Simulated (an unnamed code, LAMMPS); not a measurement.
# Charge trapping in amorphous 64SiO2-25Y2O3-11Al2O3 (mol %) (164 atoms), part 2 of 4

Aim: add and remove one electron in amorphous 64SiO2-25Y2O3-11Al2O3 (mol %) (164 atoms), with atoms held and relaxed, and read trapping energy and localisation.

unnamed code; Kohn-Sham DFT, LDA, PAW (set soft_2), plane waves.

The cell: 28 Si, 22 Y, 10 Al and 104 O. The quench rate of 300 K/ps is orders of magnitude faster than experiment. The starting topology of bonds comes from the classical model. The Brillouin zone is sampled at Γ only, in a cell whose shortest periodic width is 13 Å.

So far. Step 2 (Single point at the start): The r.m.s. force at the start is 0.68 eV/Å. Step 3 (Relaxation): The relaxation converged after 11 steps, 5.79 eV below its start, with a largest force component of 0.022 eV/Å.

### 4. Single point at the relaxed geometry

One more single point at the end of the walk gives the fuller output and checks the residual forces.

File input.yaml:

```yaml
crystal:
  lattice:
    - [13.2503, 0.0, 0.0]
    - [0.0, 13.2503, 0.0]
    - [0.0, 0.0, 13.2503]
  atoms:
    - { symbol: Si, position: [0.32505, 0.81757, 0.606] }
    - { symbol: Si, position: [0.7539, 0.02095, 0.31956] }
    - { symbol: Si, position: [0.11761, 0.84559, 0.0996] }
    - { symbol: Si, position: [0.94855, 0.75999, 0.71796] }
    - { symbol: Si, position: [0.84116, 0.2282, 0.56242] }
    - { symbol: Si, position: [0.87172, 0.45358, 0.80505] }
    [... 152 atom lines left out ...]
    - { symbol: O, position: [0.82818, 0.79483, 0.52774] }
    - { symbol: O, position: [0.41182, 0.5516, 0.84704] }
    - { symbol: O, position: [0.13597, 0.31862, 0.27351] }
    - { symbol: O, position: [0.98366, 0.51094, 0.7849] }
    - { symbol: O, position: [0.43705, 0.58935, 0.28971] }
    - { symbol: O, position: [0.5609, 0.2826, 0.05192] }
kpoints:
  mp_grid: { grid: [1, 1, 1] }
hamiltonian:
  xc: lda
scf:
  occupations: { method: fixed }
output:
  forces: true
  stress: true
  populations: true
  dos:
    method: { smearing: { sigma: 0.15 } }
    de: 0.1
    projected: { site_lists: { Al: [Al], O: [O], Si: [Si], "Y": ["Y"] } }
  eigenvalues: true
  write_density: true
  write_potential: true
  volumetric_format: npy
```

Command:

```bash
> dft run input.yaml --threads 8 --pin off --max-ram 15872MiB --backend cpu --events-out ev --progress --plain --runs-dir out
```

Numbers of over 12 decimals in the logs are rounded to 6 here.

Output:

```text
[...]
Crystal: 164 atoms, lattice volume = 2326.361 Å³
Basis set: ecut = 420 eV, 45553 PW (Γ)
Bands: 668, of which v1, the nominal top of the filled ones, is band 504 counted from 1 (503 counted from 0)
Symmetry: 1 space group operations
[...]
k-points: 1
[...]
SCF iter   1: F=—  HF=-162560.109562 eV  |F-HF|=—  |Δ(HF+E_count)|=         —  Δρ=1.40e-2  dr2=4.28e0  ethr=1.77e-3  ⟨swp⟩=6.0  Hψ=2741  notcnv=0  defer=162
[...]
SCF iter  11: F=-162558.905896 eV  HF=-162558.905897 eV  |F-HF|=4.99e-8  |Δ(HF+E_count)|=   4.58e-8  Δρ=2.02e-6  dr2=8.68e-8  ethr=9.92e-12  ⟨swp⟩=20.0  Hψ=6072  notcnv=0
SCF 1 converged in 11 iterations: F = -162558.905896 eV  dr2 = 8.68e-8
[...]
SCF converged after 11 iterations
Free energy (F): -162558.905896 eV
[...]
Internal energy: -162558.905896 eV  (E = F + TS)
E sigma→0 (E₀):  -162558.905896 eV
Fermi energy:    4.672687 eV
[...]
--- Forces (eV/Å), atoms counted from 1 ---
  atom   1  Si     0.00931513     0.00143761    -0.00213412
  atom   2  Si     0.00519130     0.00472752     0.00893203
  atom   3  Si     0.00226301     0.00070150    -0.00207272
  atom   4  Si    -0.00277137     0.00319284    -0.01038886
  atom   5  Si    -0.00115944    -0.00073775    -0.00966188
  atom   6  Si    -0.01196618    -0.00678864    -0.00489981
  atom   7  Si    -0.00266454    -0.00269394     0.00200917
  atom   8  Si    -0.00041068     0.00333542    -0.00109028
  atom   9  Si     0.00195283    -0.00230743    -0.00937635
  atom  10  Si     0.00731966     0.00257167    -0.00038586
  atom  11  Si    -0.00768841    -0.00458769    -0.00751851
  atom  12  Si     0.01130970    -0.01489761     0.00350164
  atom  13  Si     0.00147628     0.00061682     0.00474806
  atom  14  Si    -0.00330102     0.00219556     0.00602135
[...]
atom 163  O      0.00012338     0.00118005     0.00213525
  atom 164  O     -0.00929112    -0.00536604    -0.00323483
  max |Σ_I F_I| component: 1.14e-4 eV/Å
--- Stress (GPa, compression-positive) ---
       -4.747553      -0.360797       1.248544
       -0.360797      -5.438993      -0.185424
        1.248544      -0.185424      -4.514757
  P = ⅓ Tr σ = -4.9004 GPa (-49.004 kbar)
--- Band table (eV) ---
[...]
--- Löwdin populations: 164 sites ---
  site symbol       q [e]
     0     Si      2.2988
     1     Si      2.3509
     2     Si      2.2913
[...]
163      O      6.8213
  spilling = 0.008958 (of n_electrons = 1008.000000)
```

Wall time 50 s (8 threads of Arm Neoverse V1, shared host); peak memory 3.7 GiB; 6.4 min of CPU time.

Read from the output:

```
free energy                                      : -162558.9059 eV
free energy per atom                             : -991.2128 eV/atom
SCF cycles                                       : 11
pressure                                         : -4.9 GPa
r.m.s. force component                           : 0.00523 eV/Å
longest force                                    : 0.02262 eV/Å
Fermi energy                                     : 4.673 eV
gap (highest filled to lowest empty level) : 3.271 eV
spilling of the projection                       : 0.008958
```

Löwdin charges by element and coordination (they lack the spilled electrons, 0.055 e an atom on average):

```
element  coordination  atoms  mean charge (e)  spread   least    most
     Al           all     10             1.26   0.031    1.19    1.32
      O           all    104           -0.750   0.033  -0.825  -0.635
      O             2     39           -0.764  0.0253  -0.825  -0.711
      O             3     63           -0.743  0.0343  -0.817  -0.635
      O             4      2           -0.710  1.0e-4  -0.710  -0.710
     Si           all     28             1.66  0.0361    1.57    1.74
      Y           all     22             1.27  0.0341    1.18    1.34
      Y             4      1             1.23       0    1.23    1.23
      Y             5      8             1.27  0.0239    1.24    1.30
      Y             6     12             1.27  0.0381    1.18    1.34
      Y             7      1             1.31       0    1.31    1.31
```

States in the cell by windows of 1 eV, zero at the Fermi level; the larger projections on atomic orbitals stand beside the total:

```
from (eV)  to (eV)  total    O p   Y d
      -14      -10    0.0    0.0   0.0
      -10       -9    7.3    4.8   0.0
       -9       -8   13.4    8.9   0.1
       -8       -7   21.0   14.7   0.3
       -7       -6   28.5   20.8   0.6
       -6       -5   51.3   38.1   2.0
       -5       -4   80.5   62.6   3.9
       -4       -3  106.8   89.6   5.9
       -3       -2  133.2  117.2   7.7
       -2       -1  126.8  116.7   4.6
       -1        0   54.0   50.9   1.4
        0        1    1.3    1.2   0.0
        1        3    0.0    0.0   0.0
        3        4    5.5    0.3   2.5
        4        5   42.3    3.6  28.8
```

With fixed occupations the program's Fermi level is the highest filled level; weight inside the gap is the broadening of levels at its edges.

Between -26 and -14 eV lie 340 more states.

The stored curve holds about 964 of the 1008 electrons; the rest, give or take the few that broadening carries across the Fermi level, lie in deeper levels below its range.

The levels nearest the highest filled one (over half full), pooled over k-points and spins:

```
level less the highest filled one (eV)  occupation
                                -0.368           2
                                -0.325           2
                                -0.302           2
                                -0.161           2
                                -0.131           2
                                     0           2
                                  3.27           0
                                  3.77           0
                                  4.02           0
                                  4.08           0
                                  4.18           0
                                  4.26           0
```

Valence density in the ab plane at fractional z = 0.210, with atoms of Si and Y and Al and O within 0.2 Å of it. It is the smooth field of the valence electrons, not physical close to the nuclei.

Ten steps, logarithmic in the rise over the least value, from '0' (0.0 e/Å³) to '9' (6.4 e/Å³), each cell a mean:
```
0111111233345664211233323577642100000
0011110012358997311221124689752100000
0112110001247886311222123466531000000
2356531000123443112455422222210000000
3699852100000110123576531100000000001
3689742000000000124566421011222111111
2355421000000001356653211135776321111
1122110000000002477763333358888521111
1122100000000012467654676557887520000
0122110000000123343335899744554210000
0011100013332222222124788532233321000
0000001246886321111012343211245532000
0000001258997421000001111112345532000
0000111235764211000000012333333331100
0012222112221100000000135776422343210
0123454211000000000000135776434676521
1124554310000000001222123443234788631
1123333210000111124565322221113576531
2222221000001122236897532111111245654
4333321100001122235776421233321368887
4333322333210111112333111244432368887
2112235788521000000111101133321246664
0001136899642100001122110112211112221
0011124676533321001233321233321111100
```
Columns run along a (13.3 Å), rows up along b (13.3 Å). Atoms in or near the plane, at fractional coordinates: Si at (0.81, 0.39), Y at (0.78, 0.67), Y at (0.93, 0.16), Al at (0.60, 0.91), O at (0.08, 0.79), O at (0.28, 0.48), O at (0.37, 0.92), O at (0.63, 0.59), O at (0.23, 0.06).

Electrostatic potential energy in the ab plane at fractional z = 0.210, with atoms of Si and Y and Al and O within 0.2 Å of it. With pseudopotentials it is smooth inside the atoms' cores, unlike the true potential.

Ten even steps from '0' (-39 eV) to '9' (12 eV), each cell a mean:
```
9999999988766679999876668854699999999
9999999998873015999756766610489999999
9999999999995237999756756866899999999
9987899999999999999876678999999999999
9610389999999999999856899999999999999
9621499999999999888767999988778899999
8888999999999998753468999874224789999
9999999999999988510037899840000478999
9999999999999998632258756750000588999
9999999999999999887788200586446789999
9999999999999999999999534899888999999
9999999996337999999999999999988899999
9999999983005899999999999998877789999
9999999997568999999999999987410278999
9999999999999999999999998556100058999
9998788999999999999999998447522456899
9987678999999999999999999889888512699
9988788999999999999878988889999866889
8899999999999999997214888889999875446
6899999999999999998546999999998730001
6899999999999999999999999999998720001
8899988524899999999999999999999863235
9999987100689999999999999999999988888
9999999755777899999999999999999999999
```
Columns run along a (13.3 Å; values clipped at the 3rd and 97th percentile), rows up along b (13.3 Å). Atoms in or near the plane, at fractional coordinates: Si at (0.81, 0.39), Y at (0.78, 0.67), Y at (0.93, 0.16), Al at (0.60, 0.91), O at (0.08, 0.79), O at (0.28, 0.48), O at (0.37, 0.92), O at (0.63, 0.59), O at (0.23, 0.06).

Filled and empty levels are parted by 3.27 eV (at Γ alone); a local or semilocal functional tends to put such gaps too low. In a disordered cell it changes from sample to sample, and tail or defect levels can set it. Mean Löwdin charges: Al +1.26, O -0.75, Si +1.66, Y +1.27 e (they miss 0.90 % of the electrons, so they add up to more than the cell's charge). The largest share in the top eV of filled states is O p (95 % of the projected weight), and in the lowest eV of empty states Y d (63 % of the projected weight).

### 5. An extra electron, atoms held

The electron count changes by one with the atoms held: a vertical process, on a uniform background, with spin and a narrow Fermi–Dirac smearing. Its energy against the neutral cell hangs on the program's zero of potential.

File input.yaml:

```yaml
crystal:
  lattice:
    - [13.2503, 0.0, 0.0]
    - [0.0, 13.2503, 0.0]
    - [0.0, 0.0, 13.2503]
  atoms:
    [... the 164 atom lines of step 4 ...]
total_charge: -1
kpoints:
  mp_grid: { grid: [1, 1, 1] }
hamiltonian:
  xc: lda
scf:
  occupations: { method: fermi_dirac, width: 0.01 }
  lower_state_search: "off"
output:
  forces: true
  stress: true
  populations: true
  dos:
    method: { smearing: { sigma: 0.08 } }
    de: 0.1
    projected: { site_lists: { Al: [Al], O: [O], Si: [Si], "Y": ["Y"] } }
  eigenvalues: true
  write_density: true
  write_potential: true
  volumetric_format: npy
magnetization:
  spin_polarized: true
  initial_magnetization: 1
```

Output:

```text
[...]
Crystal: 164 atoms, lattice volume = 2326.361 Å³
Basis set: ecut = 420 eV, 45553 PW (Γ)
Bands: 669, of which v1, the nominal top of the filled ones, is band 505 counted from 1 (504 counted from 0)
Symmetry: 1 space group operations
[...]
k-points: 1
[...]
Starting moments: Σ|m| = 1 μB on 164 of 164 sites
[...]
SCF iter   1: F=—  HF=-162635.246667 eV  |F-HF|=—  |Δ(HF+E_count)|=         —  Δρ=3.99e-2 (↑3.92e-2 ↓3.99e-2)  dr2=2.64e2  dr2_m=4.23e-1  M=1.000 μB ∫|m|=1.068 μB  β_m=1.00  ethr=3.10e-3  ⟨swp⟩=6.0  Hψ=4962  notcnv=0  defer=296
[...]
spin=Collinear: Resta preconditioning applied to the charge; magnetization (m = ρ↑ − ρ↓) channel mixes plain (no charge-response kernel on spin).
SCF iter   2: F=—  HF=-162586.455215 eV  |F-HF|=—  |Δ(HF+E_count)|=         —  Δρ=2.47e-2 (↑2.36e-2 ↓2.47e-2)  dr2=1.02e2  dr2_m=3.47e-1  M=0.023 μB ∫|m|=0.201 μB  β_m=0.30  ethr=3.10e-3  ⟨swp⟩=2.0  Hψ=2209  notcnv=0  defer=314
[...]
spin=Collinear: Kerker preconditioning applied to the charge; magnetization (m = ρ↑ − ρ↓) channel mixes plain (no charge-response kernel on spin).
SCF iter   3: F=—  HF=-162575.096356 eV  |F-HF|=—  |Δ(HF+E_count)|=    1.14e1  Δρ=1.84e-2 (↑1.80e-2 ↓1.84e-2)  dr2=6.99e1  dr2_m=1.77e-1  M=0.047 μB ∫|m|=0.187 μB  β_m=0.30  ethr=3.10e-3  ⟨swp⟩=2.0  Hψ=1550  notcnv=0  defer=314
[...]
SCF iter   9: F=—  HF=-162551.147206 eV  |F-HF|=—  |Δ(HF+E_count)|=   2.73e-1  Δρ=1.41e-3 (↑1.41e-3 ↓1.31e-3)  dr2=7.25e-1  dr2_m=4.26e-3  M=0.126 μB ∫|m|=0.149 μB  β_m=0.30  ethr=1.62e-4  ⟨swp⟩=6.0  Hψ=2040  notcnv=0  defer=320
[...]
spin-set hold released at iteration 9 (site moments contracting): the magnetisation degrees of freedom join the quasi-Newton model from the next iteration; the mixer history was flushed
SCF iter  10: F=—  HF=-162551.137083 eV  |F-HF|=—  |Δ(HF+E_count)|=   1.01e-2  Δρ=1.05e-3 (↑1.05e-3 ↓9.93e-4)  dr2=6.37e-1  dr2_m=2.35e-3  M=0.158 μB ∫|m|=0.176 μB  β_m=0.65  ethr=7.19e-5  ⟨swp⟩=1.0  Hψ=1279  notcnv=0  defer=320
[...]
SCF iter  32: F=-162550.963279 eV  HF=-162550.963279 eV  |F-HF|=4.20e-8  |Δ(HF+E_count)|=   2.38e-8  Δρ=3.45e-7 (↑3.40e-7 ↓3.45e-7)  dr2=5.36e-8  dr2_m=2.58e-10  M=0.936 μB ∫|m|=0.986 μB  ethr=9.91e-12  ⟨swp⟩=21.5  Hψ=11670  notcnv=0
SCF 1 converged in 32 iterations: F = -162550.963279 eV  dr2 = 5.36e-8
[...]
SCF converged after 32 iterations
Magnetization: 0.9360 μB (504.9680 up, 504.0320 down)
Absolute magnetization: 0.9864 μB (∫|ρ↑−ρ↓|, with the PAW one-centre terms)
[...]
Per-site moments (μB) at R_I (Å): [(7.882870490685236e-5, 0.657447), (0.000294897, 0.661461), (0.000206894, 0.656467), (0.000443876, 0.661263), (0.000413966, 0.650324), [...]
Free energy (F): -162550.963279 eV
[...]
Internal energy: -162550.960446 eV  (E = F + TS)
E sigma→0 (E₀):  -162550.961862 eV
Entropy (-TS):   -0.002833 eV (-0.017 meV/atom)
Fermi energy:    7.979610 eV
[...]
--- Forces (eV/Å), atoms counted from 1 ---
  atom   1  Si     0.03439680    -0.02440569     0.02587952
  atom   2  Si     0.00834756    -0.01900251    -0.05869928
  atom   3  Si    -0.07899153    -0.04956637    -0.05472401
  atom   4  Si    -0.07615404    -0.08497212     0.11181915
  atom   5  Si     0.00508607     0.08170929    -0.00846253
  atom   6  Si    -0.09697108     0.14385091     0.04194766
  atom   7  Si     0.06434093    -0.03350760     0.06324941
  atom   8  Si     0.05000209     0.15157634    -0.05633978
  atom   9  Si     0.06470161     0.04536941    -0.01314770
  atom  10  Si     0.07348126    -0.03851863     0.04420527
  atom  11  Si    -0.05238257     0.01257450     0.03357662
  atom  12  Si    -0.01787409     0.00365405     0.04461057
  atom  13  Si     0.01435718     0.07417326    -0.00174185
  atom  14  Si    -0.10527070    -0.04451735     0.10686670
[...]
atom 163  O     -0.02463741    -0.01387173     0.02748366
  atom 164  O     -0.04107890    -0.02688781     0.03157820
  max |Σ_I F_I| component: 1.43e-4 eV/Å
--- Stress (GPa, compression-positive) ---
       -4.796796      -0.339440       1.218010
       -0.339440      -5.415677      -0.186909
        1.218010      -0.186909      -4.578365
  P = ⅓ Tr σ = -4.9303 GPa (-49.303 kbar)
--- Band table (eV) ---
[...]
--- Löwdin populations: 164 sites ---
  site symbol       q [e]    m [muB]
     0     Si      2.3022     0.0010
     1     Si      2.3544     0.0018
     2     Si      2.2949     0.0021
[...]
163      O      6.8227     0.0008
  spilling = 0.008997 (of n_electrons = 1009.000000)
```

Elapsed: 2.7 min, on 8 threads; peak memory 6.7 GiB.

An extra electron, atoms held: the energy stands 7.94 eV above that of the reference, with a moment of 0.94 μB.

The levels nearest the highest filled one (over half full), pooled over k-points and spins:

```
level less the highest filled one (eV)  occupation
                                 -3.42           1
                                 -3.30           1
                                 -3.30           1
                                     0       0.968
                                0.0682       0.032
                                 0.506           0
                                 0.613           0
                                 0.761           0
```

Spin density in the ab plane at fractional z = 0.210, with atoms of Si and Y and Al and O within 0.2 Å of it.

Values in units of 1e-3 e/Å³, 13 rows by 16 columns, each cell a mean:
```
 0.2  0.1  0.2  0.4  0.4  0.3  0.3  0.2  0.4  0.2  0.1  0.1  0.1  0.4  0.5  0.4
 0.1  0.1  0.2  0.3  0.2  0.4  0.4  0.2  0.3  0.1  0.3  0.3  0.5  1.0  0.7  0.4
 0.1  0.3  0.0  0.2  0.2  0.3  0.4  0.3  0.4  0.3  0.9  1.9  1.8  1.0  0.5  0.3
 0.2  0.1  0.1  0.2  0.3  0.5  1.2  1.2  0.1  0.2  1.4  3.3  1.5  0.5  0.3  0.4
 0.4  0.1  0.1  0.2  0.2  0.4  0.8  0.6  0.2  0.1  0.2  0.6  1.6  1.6  1.4  0.8
 0.5  0.4  0.3  0.2  0.1  0.2  0.2  0.1  0.1  0.0 -0.2  0.1  0.4  1.4  1.2  0.8
 0.8  1.2  1.1  0.3  0.7  0.3  0.4  0.4  0.4  0.3  0.2  0.3  0.1  0.0  0.3  0.6
 0.8  1.3  1.0  0.3  0.3  0.2  0.3  0.3  0.3  0.3  0.1  0.1  0.1  0.1  0.3  0.5
 0.4  0.2  0.1  0.1  0.3  0.4  0.4  0.3  0.2  0.2  0.0  0.1  0.1  0.1  0.3  0.2
 0.3  0.1  0.1  0.4  0.6  0.6  0.5  0.2  0.2  0.1  0.2  0.4  0.4  0.1  0.0  0.1
 0.2  0.1  0.2  0.5  0.5  0.4  0.2  0.1  0.2  0.1  0.2  0.2  0.2  0.4  0.2  0.3
 0.3  0.2  0.1  0.6  0.2  0.2  0.2  0.1  0.1  0.1  0.1  0.1  0.2  0.4  0.2  0.3
 0.4  0.3  0.1  0.3  0.1  0.2  0.1  0.1  0.1  0.1  0.2  0.3  0.4  0.4  0.4  0.4
```
Columns run along a (13.3 Å), rows up along b (13.3 Å). Atoms in or near the plane, at fractional coordinates: Si at (0.81, 0.39), Y at (0.78, 0.67), Y at (0.93, 0.16), Al at (0.60, 0.91), O at (0.08, 0.79), O at (0.28, 0.48), O at (0.37, 0.92), O at (0.63, 0.59), O at (0.23, 0.06).

[end of part 2 of 4]

[Logs are printed without paths, hosts, clocks, repeated set-up lines and the standing remarks that a program may print on its own settings, such as how far it seeks lower states.]

[Hosts, paths, dates, database ids (printed as entryN), source tags and the programs' standing remarks are cut or masked in the printed files.]
